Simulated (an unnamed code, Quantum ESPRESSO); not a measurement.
# Quantum ESPRESSO and the unnamed code on the carriers of Cd2SeS (invented, CuAu-ordered zincblende type), part 2 of 6

Aim: do two plane-wave programs agree on the gap, masses and deformation potentials of Cd2SeS (invented, CuAu-ordered zincblende type)?

Quantum ESPRESSO 7.5 and the unnamed code; DFT PBE, scalar-relativistic, plane waves, GBRV ultrasoft pseudopotentials (the session's first sound run).

So far, gap on the ground-state mesh (eV): step 2 (ground state, Quantum ESPRESSO) 0.684.

## 3. Bands over the whole zone, Quantum ESPRESSO

Transport needs the bands over the whole zone. They are solved at fixed density on 14×14×10 points, with empty bands.

Input file nscf.in:

```
&CONTROL
  verbosity = 'high'
  calculation = 'nscf'
  prefix      = 'x'
  outdir      = './tmp'
  pseudo_dir  = './pseudo'
/
&SYSTEM
  nbnd = 28
  ibrav       = 0
  nat         = 4
  ntyp        = 3
  ecutwfc     = 40.0
  ecutrho     = 240.0
  occupations = 'fixed'
/
&ELECTRONS
  diago_full_acc = .true.
  diago_thr_init = 1.0d-9
  conv_thr         = 1.0d-12
  mixing_beta      = 0.7
  electron_maxstep = 100
/
ATOMIC_SPECIES
 S      32.0600  S.upf
 Se     78.9710  Se.upf
 Cd    112.4140  Cd.upf
CELL_PARAMETERS angstrom
     4.284436244    0.000000000    0.000000000
     0.000000000    4.284436244    0.000000000
     0.000000000    0.000000000    6.058350992
ATOMIC_POSITIONS crystal
 S      0.000000000   0.000000000   0.000000000
 Se     0.500000000   0.500000000   0.500000000
 Cd     0.000000000   0.500000000   0.238029078
 Cd     0.500000000   0.000000000   0.761970922
K_POINTS automatic
 14 14 10 0 0 0
```

Command:

```
> OMP_NUM_THREADS=1 mpirun -n 4 pw.x -nk 4 -in nscf.in > nscf.out
```

The program printed:

```text
[banner, memory and clock lines left out]
Program PWSCF v.7.5

     Atomic positions and unit cell read from directory:
     ./tmp/x.save/

     Message from routine setup:
     using ibrav=0 with symmetry is DISCOURAGED, use correct ibrav instead

     G-vector sticks info

     bravais-lattice index     =            0
     lattice parameter (alat)  =       8.0964  a.u.
     unit-cell volume          =     750.4788 (a.u.)^3
     number of atoms/cell      =            4
     number of atomic types    =            3
     number of electrons       =        36.00
     number of Kohn-Sham states=           28
     kinetic-energy cutoff     =      40.0000  Ry
     charge density cutoff     =     240.0000  Ry
     Exchange-correlation= SLA  PW   PBE  PBE
                           (   1   4   3   4   0   0   0)

     celldm(1)=   8.096411  celldm(2)=   0.000000  celldm(3)=   0.000000
     celldm(4)=   0.000000  celldm(5)=   0.000000  celldm(6)=   0.000000

     crystal axes: (cart. coord. in units of alat)
               a(1) = (   1.000000   0.000000   0.000000 )
               a(2) = (   0.000000   1.000000   0.000000 )
               a(3) = (   0.000000   0.000000   1.414037 )

     reciprocal axes: (cart. coord. in units 2 pi/alat)
               b(1) = (  1.000000  0.000000  0.000000 )
               b(2) = (  0.000000  1.000000  0.000000 )
               b(3) = (  0.000000  0.000000  0.707195 )

     PseudoPot. # 1 for S  read from file:
     ./pseudo/S.upf
     Pseudo is Ultrasoft + core correction, Zval =  6.0
     Using radial grid of  907 points,  6 beta functions with:
                l(1) =   0
                l(2) =   0
                l(3) =   1
                l(4) =   1
                l(5) =   2
                l(6) =   2
     Q(r) pseudized with  8 coefficients,  rinner =    1.300   1.300   1.300
                                                       1.300   1.300

     PseudoPot. # 2 for Se read from file:
     ./pseudo/Se.upf
     Pseudo is Ultrasoft + core correction, Zval =  6.0
     Using radial grid of  877 points,  6 beta functions with:
                l(1) =   0
                l(2) =   0
                l(3) =   1
                l(4) =   1
                l(5) =   2
                l(6) =   2
     Q(r) pseudized with  8 coefficients,  rinner =    1.300   1.300   1.300
                                                       1.300   1.300

     PseudoPot. # 3 for Cd read from file:
     ./pseudo/Cd.upf
     Pseudo is Ultrasoft + core correction, Zval = 12.0
     Using radial grid of  889 points,  6 beta functions with:
                l(1) =   0
                l(2) =   0
                l(3) =   1
                l(4) =   1
                l(5) =   2
                l(6) =   2
     Q(r) pseudized with  6 coefficients,  rinner =    1.000   1.000   1.000
                                                       1.000   1.000

     atomic species   valence    mass     pseudopotential
     S                 6.00    32.06000     S ( 1.00)
     Se                6.00    78.97100     Se( 1.00)
     Cd               12.00   112.41400     Cd( 1.00)

      8 Sym. Ops. (no inversion) found

   Cartesian axes

     site n.     atom                  positions (alat units)
         1        S      tau(   1) = (   0.0000000   0.0000000   0.0000000  )
         2        Se     tau(   2) = (   0.5000000   0.5000000   0.7070185  )
         3        Cd     tau(   3) = (   0.0000000   0.5000000   0.3365819  )
         4        Cd     tau(   4) = (   0.5000000   0.0000000   1.0774550  )

   Crystallographic axes

     site n.     atom                  positions (cryst. coord.)
         1        S      tau(   1) = (  0.0000000  0.0000000  0.0000000  )
         2        Se     tau(   2) = (  0.5000000  0.5000000  0.5000000  )
         3        Cd     tau(   3) = (  0.0000000  0.5000000  0.2380291  )
         4        Cd     tau(   4) = (  0.5000000  0.0000000  0.7619709  )

     number of k points=   216
                       cart. coord. in units 2pi/alat
        k(    1) = (   0.0000000   0.0000000   0.0000000), wk =   0.0010204
        k(    2) = (   0.0000000   0.0000000   0.0707195), wk =   0.0020408
        k(    3) = (   0.0000000   0.0000000   0.1414390), wk =   0.0020408
        k(    4) = (   0.0000000   0.0000000   0.2121585), wk =   0.0020408
        k(    5) = (   0.0000000   0.0000000   0.2828780), wk =   0.0020408
        k(    6) = (   0.0000000   0.0000000  -0.3535976), wk =   0.0010204
        [...]

                       cryst. coord.
        k(    1) = (   0.0000000   0.0000000   0.0000000), wk =   0.0010204
        k(    2) = (   0.0000000   0.0000000   0.1000000), wk =   0.0020408
        k(    3) = (   0.0000000   0.0000000   0.2000000), wk =   0.0020408
        k(    4) = (   0.0000000   0.0000000   0.3000000), wk =   0.0020408
        k(    5) = (   0.0000000   0.0000000   0.4000000), wk =   0.0020408
        k(    6) = (   0.0000000   0.0000000  -0.5000000), wk =   0.0010204
        [...]

     Dense  grid:    47029 G-vectors     FFT dimensions: (  40,  40,  60)

     Smooth grid:    25739 G-vectors     FFT dimensions: (  36,  36,  48)

     Check: negative core charge=   -0.000001

     The potential is recalculated from file :
     ./tmp/x.save/charge-density

     negative rho (up, down):  4.399E-02 0.000E+00
     Starting wfcs are   26 randomized atomic wfcs +    2 random wfcs

     Band Structure Calculation
     Davidson diagonalization with overlap

     Computing kpt #:     1  of    54 on this pool

     Computing kpt #:     2  of    54 on this pool

     Computing kpt #:     3  of    54 on this pool

     Computing kpt #:     4  of    54 on this pool

     Computing kpt #:     5  of    54 on this pool

     Computing kpt #:     6  of    54 on this pool

     Computing kpt #:     7  of    54 on this pool

     Computing kpt #:     8  of    54 on this pool

     Computing kpt #:     9  of    54 on this pool

     Computing kpt #:    10  of    54 on this pool

     Computing kpt #:    11  of    54 on this pool

     Computing kpt #:    12  of    54 on this pool

     Computing kpt #:    13  of    54 on this pool

     Computing kpt #:    14  of    54 on this pool

     Computing kpt #:    15  of    54 on this pool

     Computing kpt #:    16  of    54 on this pool

[...]
Computing kpt #:    47  of    54 on this pool

     Computing kpt #:    48  of    54 on this pool

     Computing kpt #:    49  of    54 on this pool

     Computing kpt #:    50  of    54 on this pool

     Computing kpt #:    51  of    54 on this pool

     Computing kpt #:    52  of    54 on this pool

     Computing kpt #:    53  of    54 on this pool

     Computing kpt #:    54  of    54 on this pool

     ethr =  1.00E-09,  avg # of iterations = 40.5

     End of band structure calculation

          k = 0.0000 0.0000 0.0000 (  3227 PWs)   bands (ev):

    -7.3580  -6.8794  -2.7985  -2.7985  -2.7961  -2.6133  -2.5343  -2.5343
    -2.4331  -2.4323  -2.3675  -2.0698   1.0501   3.1116   3.1116   4.8514
     4.8978   4.8978   5.5820   8.2951   8.8284  11.0774  11.0774  11.0833
    13.7883  14.9846  14.9846  15.1386

          k = 0.0000 0.0000 0.0707 (  3227 PWs)   bands (ev):

    -7.3466  -6.8906  -2.7931  -2.7931  -2.7896  -2.6111  -2.5417  -2.5417
    -2.4352  -2.4308  -2.3689  -2.1019   1.1259   3.1451   3.1451   4.5205
     4.8472   4.8472   5.9336   8.3296   8.8384  10.9483  11.1509  11.1509
    13.6542  14.7818  14.7818  15.3386

          k = 0.0000 0.0000 0.1414 (  3191 PWs)   bands (ev):

    -7.3134  -6.9232  -2.7770  -2.7770  -2.7697  -2.6057  -2.5624  -2.5624
    -2.4414  -2.4267  -2.3730  -2.1846   1.3389   3.2424   3.2424   3.9990
     4.7066   4.7066   6.5111   8.4232   8.8625  10.6135  11.3627  11.3627
    13.3413  14.3072  14.3072  14.7623

          k = 0.0000 0.0000 0.2122 (  3191 PWs)   bands (ev):

    -7.2621  -6.9738  -2.7518  -2.7518  -2.7360  -2.6009  -2.5935  -2.5935
    -2.4505  -2.4206  -2.3791  -2.2870   1.6573   3.3919   3.3919   3.4746
     4.5056   4.5056   7.1086   8.5155   8.9122  10.1973  11.6917  11.6917
    13.0278  13.7388  13.7388  13.9935

     [... levels at further points cut ...]
          k =-0.5000-0.5000-0.3536 (  3208 PWs)   bands (ev):

    -6.9103  -6.8512  -2.6394  -2.6157  -2.6157  -2.5721  -2.4621  -2.4621
    -2.4234  -2.4234  -1.9705  -1.9290   1.1205   1.1205   2.7308   2.8252
     2.8252   2.8890   9.8105   9.8105  10.1442  10.2365  11.5197  11.6671
    12.7184  12.7184  15.2532  15.2532

     highest occupied, lowest unoccupied level (ev):     4.8978    5.5820

     XML data file, pseudopotentials, collected wavefunctions
```

Numbers from this step:

```
gap on the band mesh : 0.6842 eV
```

[end of part 2 of 6]

[Launcher and loader lines and one remark on files are left out of these logs.]

[Logs are printed without paths, hosts, clocks, repeated set-up lines and the standing remarks that a program may print on its own settings, such as how far it seeks lower states.]

[Hosts, paths, dates, database ids (printed as entryN), source tags and the programs' standing remarks are cut or masked in the printed files.]
